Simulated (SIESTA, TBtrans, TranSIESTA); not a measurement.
# Green-function transport: 2 W atoms in a Ga chain, part 2 of 4

Wanted: T(E) and the current-voltage curve of 2 W atoms in a Ga chain. The current runs along the third cell vector; the first and last atoms are layers of the leads.

SIESTA 5.4.2, TranSIESTA 5.4.2 and TBtrans 5.4.2; PBEsol, numerical atomic orbitals (DZP), PseudoDojo norm-conserving files converted to PSML; Green functions with half-infinite leads (the session's first sound run).

So far. Step 2 (Bulk run of the lead): SIESTA lists orbital radii in bohr. The longest on the lead's atoms, 7.89 bohr, is 4.18 Å, so two such orbitals overlap up to 8.35 Å; the nearest atoms of layers two apart are 10.20 Å apart. The projectors of the pseudopotentials let the Hamiltonian reach a little farther than the overlap. Step 3 (Self-consistent junction, 0 V): The open region is not held to a fixed charge; it ends 0.0062 electron under neutrality, which is small.

## 4. Transmission at zero bias

This step: PBEsol, numerical atomic orbitals (DZP), PseudoDojo norm-conserving files converted to PSML; open system by non-equilibrium Green functions (TBtrans 5.4.2).

With the Hamiltonian fixed, the transmission follows on an energy grid along the real axis; no further self-consistency is needed.

TBT.fdf

```
TS.Voltage 0 eV
%block TBT.k
  1 0 0 0.0
  0 1 0 0.0
  0 0 1 0.0
%endblock TBT.k
%block TBT.Contour.line
  from -2.0125 eV to 2.0125 eV
  delta 0.025 eV
  method mid-rule
%endblock TBT.Contour.line
TBT.T.Bulk true
TBT.DOS.Gf true
TBT.T.Eig 3
TBT.Elecs.Eta 0.0001 eV
TBT.DOS.A true
TBT.Current.Orb true
%include DEV.fdf
```

Started as:

```bash
$ OMP_NUM_THREADS=1 mpirun -n 4 tbtrans TBT.fdf > main.tbt0.out
```

The log of the run:

```text
[set-up: chosen lines alone; mixer, timer, moment and ruler lines and repeats of a warning are left out throughout]
                           *  WELCOME TO TBtrans  *
reinit: Reading from file TBT.fdf
reinit: System Label: DEV
tbt: Number of transport k-points = 1
tbt: Electronic temperature (reference)             =  300.0000 K
tbt: No applied bias
tbt:           >> Electrodes <<
tbt: >> Left
tbt:   Chemical shift                               =    0.000000 eV
tbt:   Electronic temperature                       =  300.000000 K
tbt:   Electrode self-energy imaginary Eta          =  0.1000E-03 eV
tbt: >> Right
tbt:   Chemical shift                               =    0.000000 eV
tbt:   Electronic temperature                       =  300.000000 K
tbt:   Electrode self-energy imaginary Eta          =  0.1000E-03 eV
ts:              >> TBtrans contour <<
 Left principal cell is extending out with 64 elements:
    Atom 3 connects with atom 1
    Orbital 52 connects with orbital 16
    Hamiltonian value: |H(52,124)|@R=2 =  0.933E-12 eV
    Overlap          :  S(52,124)|@R=2 =   0.00
 Right principal cell is extending out with 64 elements:
    Atom 1 connects with atom 3
    Orbital 16 connects with orbital 52
    Hamiltonian value: |H(16,214)|@R=-2 =  0.933E-12 eV
    Overlap          :  S(16,214)|@R=-2 =   0.00
Region (6): [A]-device
  [ 4 -- 9 ]
  [ 1 -- 3 ]
  [ 4 -- 6 ]
  [ 10 -- 12 ]
  [ 7 -- 9 ]
Region (2): [TRI] device region
tbt: [memory] sum of electrode and sparse: 1.102 MB
tbt: Estimated file size of DEV.TBT.nc: 6.051 MB
[...]
Currents (ensure entire Fermi function window):
Left -> Right, V [V] / I [A]:  0.00000     V /  0.00000     A
Left -> Right, V [V] / P [W]:  0.00000     V /  0.00000     W
```

It took 1.6 s on 4 MPI ranks of Arm Neoverse V1, shared host; peak memory 0.18 GiB.

Numbers from this step:

| Quantity | Value |
| --- | --- |
| transmission at the Fermi level | 2.898 |
| open channels of the lead | 2.999 |
| conductance | 2.897 G₀ |
| thermopower | -0.2736 μV/K |

One spin; set to 0 where a lead has no channel. The transmission by energy, zero at the Fermi level:

```csv
energy (eV),transmission
-2.000,0.751
-1.900,0.774
-1.800,0.801
-1.700,0.838
-1.600,0.900
-1.525,0.995
-1.500,0.0297
-1.400,0.344
-1.300,0.671
-1.200,0.751
-1.100,0.792
-1.000,0.821
-0.900,0.844
-0.800,0.865
-0.700,0.883
-0.600,0.899
-0.500,0.914
-0.400,0.928
-0.300,0.940
-0.200,2.84
-0.100,2.89
0.000,2.90
0.100,2.90
0.200,2.91
0.300,2.92
0.400,2.94
0.500,2.95
0.600,2.97
0.700,2.98
0.750,2.98
0.800,2.98
0.900,2.93
1.000,2.47
1.100,2.18
1.200,2.54
1.275,2.57
1.300,2.57
1.400,2.50
1.500,2.39
1.600,2.27
1.700,2.13
1.800,2.00
1.900,1.86
2.000,1.74
```

Mulliken DOS an atom, one spin over height of the atomic layer and energy from the Fermi level.

Values in states/eV, 22 rows by 6 columns, each cell a mean:
```
0.48 0.29 0.32 0.32 0.29 0.48
0.44 0.34 0.34 0.34 0.34 0.44
0.39 0.39 0.37 0.37 0.39 0.39
0.36 0.44 0.43 0.43 0.44 0.36
0.35 0.49 0.86 0.86 0.49 0.35
0.38 0.57 1.83 1.83 0.57 0.38
0.41 0.52 0.54 0.54 0.52 0.41
0.46 0.52 0.38 0.38 0.52 0.46
0.51 0.52 0.35 0.35 0.52 0.51
0.54 0.56 0.35 0.35 0.56 0.54
0.59 0.67 0.39 0.39 0.67 0.59
0.81 1.00 0.60 0.60 1.00 0.81
0.58 0.72 0.35 0.35 0.72 0.58
0.07 0.08 0.07 0.07 0.08 0.07
0.07 0.08 0.07 0.07 0.08 0.07
0.07 0.08 0.07 0.07 0.08 0.07
0.07 0.08 0.07 0.07 0.08 0.07
0.07 0.08 0.07 0.07 0.08 0.07
0.04 0.05 0.17 0.17 0.05 0.04
0.07 0.09 0.05 0.05 0.09 0.07
0.07 0.09 0.06 0.06 0.09 0.07
0.07 0.09 0.06 0.06 0.09 0.07
```
Columns: height of the atomic layer (Å) from 8.93 to 21.0 (not evenly spaced); rows upwards: energy from the Fermi level (eV) from -2 to 2.

One spin. Table of open channels of the lead by energy, zero at the Fermi level:

```csv
energy (eV),open channels of the lead
-2.000,1.000
-1.900,1.000
-1.800,1.000
-1.700,1.000
-1.600,1.000
-1.500,0.00868
-1.400,1.000
-1.300,1.000
-1.200,1.000
-1.100,1.000
-1.000,1.000
-0.900,1.000
-0.800,1.000
-0.700,1.000
-0.600,1.000
-0.500,1.000
-0.400,1.000
-0.300,1.000
-0.200,3.00
-0.100,3.00
0.000,3.00
0.100,3.00
0.200,3.00
0.300,3.00
0.400,3.00
0.500,3.00
0.600,3.00
0.700,3.00
0.800,3.00
0.900,3.00
1.000,3.00
1.100,3.00
1.200,3.00
1.300,3.00
1.400,3.00
1.500,3.00
1.600,3.00
1.700,3.00
1.800,3.00
1.900,3.00
2.000,3.00
```

The density of states, device has structure finer than the step of the table below, so its rows give means over 0.2 eV, whole bins alone (the curve runs from -2 to 2 eV). Peaks (eV: height): -1.38: 2.74, -0.23: 10.8, 1.05: 7.22.

One spin; device region. Table of density of states, device by energy, zero at the Fermi level; means over each step:

```csv
energy (eV),"density of states, device (states/eV)"
-1.8,0.445
-1.6,0.482
-1.4,0.696
-1.2,0.441
-1.0,0.440
-0.8,0.443
-0.6,0.445
-0.4,0.447
-0.2,4.83
0.0,3.82
0.2,3.03
0.4,2.80
0.6,2.71
0.8,2.87
1.0,5.34
1.2,3.30
1.4,2.43
1.6,2.29
1.8,2.23
```

Table of eigenchannel transmission by energy, zero at the Fermi level:

```csv
energy (eV),channel 1,channel 2,channel 3
-2.000,0.751,1.7e-11,1.1e-12
-1.800,0.801,1.7e-11,8.6e-13
-1.600,0.900,1.6e-11,8.4e-13
-1.400,0.344,1.0e-11,8.9e-13
-1.200,0.751,1.9e-11,1.0e-12
-1.000,0.821,1.8e-11,1.5e-12
-0.800,0.865,1.8e-11,3.7e-12
-0.600,0.899,2.6e-11,2.6e-11
-0.400,0.928,1.2e-9,1.2e-9
-0.200,0.951,0.944,0.944
0.000,0.970,0.964,0.964
0.200,0.983,0.964,0.964
0.400,0.991,0.973,0.973
0.600,0.994,0.988,0.988
0.800,0.999,0.999,0.982
1.000,0.991,0.991,0.485
1.200,0.945,0.945,0.650
1.400,0.856,0.856,0.787
1.600,0.794,0.737,0.737
1.800,0.775,0.611,0.611
2.000,0.746,0.496,0.496
```

The conductance is 2.90 G0. The largest eigenchannels at the Fermi level pass 0.97, 0.96 and 0.96. By hand: With G0 = 2e²/h = 77.48 µS, G = 2.90 × 77.48 µS = 224 µS, a resistance of 4.45 kΩ. The shot noise follows from the channels: F = ΣT(1 − T)/ΣT = 0.0987 / 2.90 = 0.034.

## 5. Self-consistent junction under bias, case first run, bias 0.1 V

This step: PBEsol, numerical atomic orbitals (DZP), PseudoDojo norm-conserving files converted to PSML; open system by non-equilibrium Green functions (TranSIESTA 5.4.2).

The lower lead's level is set to +0.05 eV and the upper one's to -0.05 eV. The run starts from the density of the voltage before, since a large jump in bias often fails to converge.

DEV.fdf

```
SystemLabel DEV
NumberOfAtoms 12
NumberOfSpecies 2
%block ChemicalSpeciesLabel
  1 31 Ga
  2 74 W
%endblock ChemicalSpeciesLabel
LatticeConstant 1.0 Ang
%block LatticeVectors
  9.000000 0.000000 0.000000
  0.000000 9.000000 0.000000
  0.000000 0.000000 29.901000
%endblock LatticeVectors
AtomicCoordinatesFormat Ang
%block AtomicCoordinatesAndAtomicSpecies
  4.500000 4.500000 1.275000 1
  4.500000 4.500000 3.825000 1
  4.500000 4.500000 6.375000 1
  4.500000 4.500000 8.925000 1
  4.500000 4.500000 11.475000 1
  4.500000 4.500000 13.825500 2
  4.500000 4.500000 16.075500 2
  4.500000 4.500000 18.426000 1
  4.500000 4.500000 20.976000 1
  4.500000 4.500000 23.526000 1
  4.500000 4.500000 26.076000 1
  4.500000 4.500000 28.626000 1
%endblock AtomicCoordinatesAndAtomicSpecies
XC.Functional GGA
XC.Authors PBEsol
PAO.BasisSize DZP
PAO.EnergyShift 0.01 Ry
PAO.SplitNorm 0.15
Mesh.Cutoff 300 Ry
ElectronicTemperature 300 K
Spin non-polarized
MaxSCFIterations 120
SCF.MustConverge true
SCF.DM.Tolerance 0.002
SCF.H.Tolerance 0.03 eV
TS.SCF.DM.Tolerance 0.0001
TS.SCF.H.Tolerance 3.675e-04 Ry
SCF.Mixer.Method Pulay
SCF.Mixer.Weight 0.1
SCF.Mixer.History 4
WriteMullikenPop 1
%block kgrid.MonkhorstPack
  1 0 0 0.0
  0 1 0 0.0
  0 0 6 0.0
%endblock kgrid.MonkhorstPack
%block TS.Elecs
  Left
  Right
%endblock TS.Elecs
%block TS.Elec.Left
  HS ELEC.TSHS
  DM-init bulk
  chemical-potential Left
  semi-inf-direction -A3
  electrode-position 1
  bulk true
  Eta 0.0001 eV
  Out-of-core true
  tbt.Out-of-core false
%endblock TS.Elec.Left
%block TS.Elec.Right
  HS ELEC.TSHS
  DM-init bulk
  chemical-potential Right
  semi-inf-direction +A3
  electrode-position end -1
  bulk true
  Eta 0.0001 eV
  Out-of-core true
  tbt.Out-of-core false
%endblock TS.Elec.Right
%block TS.ChemPots
  Left
  Right
%endblock TS.ChemPots
%block TS.ChemPot.Left
  mu V/2
  contour.eq
    begin
      C-Left
      T-Left
    end
%endblock TS.ChemPot.Left
%block TS.Contour.C-Left
  part circle
  from -100.0 eV + V/2 to -10 kT + V/2
  points 40
  method g-legendre
%endblock TS.Contour.C-Left
%block TS.Contour.T-Left
  part tail
  from prev to inf
  points 10
  method g-fermi
%endblock TS.Contour.T-Left
%block TS.ChemPot.Right
  mu -V/2
  contour.eq
    begin
      C-Right
      T-Right
    end
%endblock TS.ChemPot.Right
%block TS.Contour.C-Right
  part circle
  from -100.0 eV - V/2 to -10 kT - V/2
  points 40
  method g-legendre
%endblock TS.Contour.C-Right
%block TS.Contour.T-Right
  part tail
  from prev to inf
  points 10
  method g-fermi
%endblock TS.Contour.T-Right
TS.Elecs.Neglect.Principal true
TS.Contours.Eq.Pole 2.5 eV
%block TS.Contours.nEq
  neq
%endblock TS.Contours.nEq
%block TS.Contour.nEq.neq
  part line
  from -|V|/2 - 5 kT to |V|/2 + 5 kT
  delta 0.02 eV
  method mid-rule
%endblock TS.Contour.nEq.neq
SaveElectrostaticPotential true
DM.UseSaveDM true
SolutionMethod transiesta
TS.Voltage 0.1 eV
TS.SCF.dQ.Converge false
TS.Contours.nEq.Eta 0.005 eV
```

Started as:

```bash
$ OMP_NUM_THREADS=1 mpirun -n 4 siesta DEV.fdf > main.scf0.1.out
```

The log of the run:

```text
[set-up: chosen lines alone; mixer, timer, moment and ruler lines and repeats of a warning are left out throughout]
                           *  WELCOME TO SIESTA  *
reinit: Reading from file DEV.fdf
reinit: System Label: DEV
Semicore shell(s) with 10 electrons included in the valence for Ga
Semicore shell(s) with  8 electrons included in the valence for W
# WARNING: This information might be incomplete!
siesta: System type = chain
initatomlists: Number of atoms, orbitals, and projectors:     12   218   244
redata: Spin configuration                          = none
redata: Mesh Cutoff                                 =   300.0000 Ry
redata: Max. number of SCF Iter                     =      120
Total number of electrons:   158.000000
siesta: k-grid: Number of k-points = 4
ts: Voltage                                         =    0.1000 Volts
ts: Electronic temperature                          =  300.000000 K
ts: Solution method                                 =    BTD
ts:           >> Electrodes <<
ts: >> Left
ts:   Semi-infinite direction for electrode         = negative wrt. E3
ts:   Chemical shift                                =    0.050000 eV
ts:   Electronic temperature                        =  300.000000 K
ts:   Bulk H, S in electrode region                 =    T
ts: >> Right
ts:   Semi-infinite direction for electrode         = positive wrt. E3
ts:   Chemical shift                                =   -0.050000 eV
ts:   Electronic temperature                        =  300.000000 K
ts:   Bulk H, S in electrode region                 =    T
ts:            >> Residual contour <<
ts:    Number of poles                              =   16
ts:    Number of poles                              =   16
ts:          >> Equilibrium contour <<
ts:         >> non-Equilibrium contour <<
 Left principal cell is extending out with 64 elements:
    Atom 3 connects with atom 1
    Orbital 52 connects with orbital 16
    Hamiltonian value: |H(52,124)|@R=2 =  0.933E-12 eV
    Overlap          :  S(52,124)|@R=2 =   0.00
 Right principal cell is extending out with 64 elements:
    Atom 1 connects with atom 3
    Orbital 16 connects with orbital 52
    Hamiltonian value: |H(16,214)|@R=-2 =  0.933E-12 eV
    Overlap          :  S(16,214)|@R=-2 =   0.00
Attempting to read DM, EDM from TSDE file... Succeeded...
                     *  WELCOME TO TRANSIESTA  *
InitMesh: MESH = 96 x 96 x 320 = 2949120
InitMesh: Mesh cutoff (required, used) =   300.000   314.456 Ry
[...]
transiesta: Charge distribution, target =    158.00000
Total charge                  [Q]  :    157.99369
Device                        [D]  :     79.18133
Left                          [E1] :    38.17787
Left                 / device [C1] :     0.81725
Right                         [E2] :    38.17787
Right                / device [C2] :     0.81725
Other                         [O]  :      0.82213
Excess charge                [dQ]  : -6.31159E-03
ts-q:         D        E1        C1        E2        C2         dQ
ts-q:    78.657    38.178     0.814    38.178     0.812 -0.540E+00
[...]
iscf     Eharris(eV)        E_KS(eV)     FreeEng(eV)     dDmax    Ef(eV) dHmax(eV)
ts-scf:    1   -28871.134804   -28876.125347   -28876.125347  0.151373 -3.780080  6.584312
ts-q:    81.817    38.178     0.925    38.178     0.910  0.283E+01
ts-scf:    2   -28841.230781   -28878.856463   -28878.856463  0.319839 -3.780080 22.793237
ts-q:    80.024    38.178     0.779    38.178     0.768  0.749E+00
ts-scf:    3   -28879.198893   -28878.572059   -28878.572059  0.114253 -3.780080 10.954316
ts-q:    79.799    38.178     0.817    38.178     0.811  0.605E+00
ts-scf:    4   -28881.653321   -28880.170636   -28880.170636  0.030777 -3.780080  7.713989
ts-q:    79.352    38.178     0.808    38.178     0.825  0.163E+00
ts-scf:    5   -28878.860964   -28879.812419   -28879.812419  0.107795 -3.780080  2.139810
ts-q:    78.067    38.178     0.813    38.178     0.817 -0.113E+01
ts-scf:    6   -28850.322144   -28870.211785   -28870.211785  0.329716 -3.780080 13.669775
ts-q:    79.267    38.178     0.807    38.178     0.824  0.755E-01
ts-scf:    7   -28883.176532   -28879.544347   -28879.544347  0.304490 -3.780080  1.007939
ts-q:    79.160    38.178     0.807    38.178     0.823 -0.318E-01
ts-scf:    8   -28878.698833   -28879.150798   -28879.150798  0.026757 -3.780080  0.344507
ts-q:    79.199    38.178     0.807    38.178     0.823  0.722E-02
ts-scf:    9   -28879.443333   -28879.299998   -28879.299998  0.011674 -3.780080  0.216380
ts-q:    79.179    38.178     0.805    38.178     0.824 -0.142E-01
ts-scf:   10   -28879.121431   -28879.212326   -28879.212326  0.004794 -3.780080  0.088126
ts-q:    79.189    38.178     0.806    38.178     0.824 -0.330E-02
ts-scf:   11   -28879.304104   -28879.258182   -28879.258182  0.003420 -3.780080  0.057131
ts-q:    79.187    38.178     0.805    38.178     0.824 -0.533E-02
ts-scf:   12   -28879.237543   -28879.247910   -28879.247910  0.000741 -3.780080  0.036200
ts-q:    79.187    38.178     0.806    38.178     0.824 -0.574E-02
ts-scf:   13   -28879.245755   -28879.246850   -28879.246850  0.000228 -3.780080  0.028987
ts-q:    79.185    38.178     0.805    38.178     0.824 -0.742E-02
ts-scf:   14   -28879.233637   -28879.240297   -28879.240297  0.000376 -3.780080  0.008500
ts-q:    79.185    38.178     0.805    38.178     0.824 -0.760E-02
ts-scf:   15   -28879.238627   -28879.239466   -28879.239466  0.000150 -3.780080  0.007688
ts-q:    79.185    38.178     0.805    38.178     0.824 -0.731E-02
ts-scf:   16   -28879.242072   -28879.240765   -28879.240765  0.000181 -3.780080  0.009390
ts-q:    79.184    38.178     0.806    38.178     0.824 -0.865E-02
ts-scf:   17   -28879.231706   -28879.236283   -28879.236283  0.000251 -3.780080  0.010553
ts-q:    79.184    38.178     0.806    38.178     0.824 -0.797E-02
ts-scf:   18   -28879.241157   -28879.238700   -28879.238700  0.000144 -3.780080  0.001560
ts-q:    79.184    38.178     0.806    38.178     0.824 -0.799E-02
ts-scf:   19   -28879.238250   -28879.238478   -28879.238478  0.000058 -3.780080  0.001777
SCF Convergence by DM+H criterion
max |DM_out - DM_in|         :     0.0000584743
max |H_out - H_in|      (eV) :     0.0017774371
     Q(TS) - Q(dev)          :    -0.0079917996
SCF cycle converged after 19 iterations
[...]
siesta: E_KS(eV) =           -24858.7232
[...]
Max    5.734060    constrained
[...]
Max    5.734060    constrained
[...]
transiesta: Charge distribution, target =    158.00000
Total charge                  [Q]  :    157.99201
Device                        [D]  :     79.18430
Left                          [E1] :    38.17787
Left                 / device [C1] :     0.80558
Right                         [E2] :    38.17787
Right                / device [C2] :     0.82426
Other                         [O]  :      0.82213
Excess charge                [dQ]  : -7.99180E-03
[...]
siesta: Final energy (eV):
siesta:  Band Struct. =   -2912.295810
siesta:       Kinetic =   18233.474079
siesta:       Hartree =   18305.783165
siesta:         Edftu =       0.000000
siesta:       Eso     =       0.000000
siesta:    Ext. field =       0.000000
siesta:         Exch. =   -6134.225184
siesta:         Corr. =    -377.465246
siesta:     Bulk bias =       0.000000
siesta:   Exch.-corr. =   -6511.690431
siesta:  Ion-electron =  -53512.954139
siesta:       Ion-ion =   -1373.335834
siesta:       Ekinion =       0.000000
siesta: D3 dispersion =       0.000000
siesta:         Total =  -24858.723159
ts:         E-dN  =       0.159571
ts:     Band Stru =   -1693.839767
ts:       Kinetic =    7967.140575
ts:      Ion-elec =  -47267.135953
ts:         Total =  -28879.238478
siesta:         Fermi =      -3.780080
siesta: Atomic forces (eV/Ang):
siesta:      1   -0.000000   -0.000000   -0.037370
siesta:      2   -0.000000   -0.000000   -0.039028
siesta:      3   -0.000000   -0.000000    0.058536
siesta:      4    0.000000   -0.000000    0.196088
siesta:      5   -0.000000   -0.000000   -2.360989
siesta:      6   -0.000000    0.000000    5.734060
siesta:      7    0.000000    0.000000   -5.718310
siesta:      8    0.000000    0.000000    2.353755
siesta:      9   -0.000000    0.000000   -0.251519
siesta:     10    0.000000    0.000000    0.076291
siesta:     11    0.000000   -0.000000    0.016533
siesta:     12    0.000000   -0.000000   -0.045505
siesta: ----------------------------------------
siesta:    Tot   -0.000000   -0.000000   -0.017459
[...]
WARNING: BASIS_ENTHALPY and BASIS_HARRIS_ENTHALPY files are deprecated. They will be removed in future releases.
[...]
Mulliken Atomic Populations:
Atom #   charge [q] valence [e]  Species
     1     0.000000   13.000000  Ga
     2    -0.001241   13.001241  Ga
     3     0.009518   12.990482  Ga
     4     0.002432   12.997568  Ga
     5    -0.179676   13.179676  Ga
     6     0.174415   13.825585  W
     7     0.176081   13.823919  W
     8    -0.174021   13.174021  Ga
     9     0.001549   12.998451  Ga
    10     0.000155   12.999845  Ga
    11    -0.001221   13.001221  Ga
    12     0.000000   13.000000  Ga
--------------------
 Total     0.007992
[...]
dhscf: Vacuum level (max, mean) =    0.048860    0.001684 eV
[...]
Job completed
Job completed
```

The job ended after 25 s (4 MPI ranks; peak memory 1.2 GiB).

This step gave:

```
excess charge of the open region : -0.00799 e
```

Electrostatic, mean over the points within 1.5 Å of the atoms' projections. Table of potential energy less that at 0 V, bias 0.1 V by z:

```csv
z (Å),"potential energy less that at 0 V, bias 0.1 V (eV)"
0,0.0500
1,0.0470
2,0.0439
3,0.0413
4,0.0396
5,0.0409
6,0.0501
7,0.0516
8,0.00549
9,-0.0250
10,-0.0125
11,0.0104
12,0.0104
13,-0.00646
14,-0.0426
15,-0.0136
16,-0.0368
17,0.00167
18,0.00470
19,-7.9e-4
20,0.00450
21,0.00389
22,-0.0246
23,-0.0554
24,-0.0495
25,-0.0426
26,-0.0415
27,-0.0427
28,-0.0449
29,-0.0476
```

The open region is not held to a fixed charge; it ends 0.0080 electron under neutrality, which is small. Over a third of the bias falls in the electrode layers or within 2 Å of them; a longer scattering region was not tried.

(Part 2 of 4 ends here.)

[Logs are printed without paths, hosts, clocks, repeated set-up lines and the standing remarks that a program may print on its own settings, such as how far it seeks lower states.]

[Hosts, paths, dates, database ids (printed as entryN), source tags and the programs' standing remarks are cut or masked in the printed files.]

[The hand estimate by Mott's formula is printed only where it lies within 25 % of the full integral.]
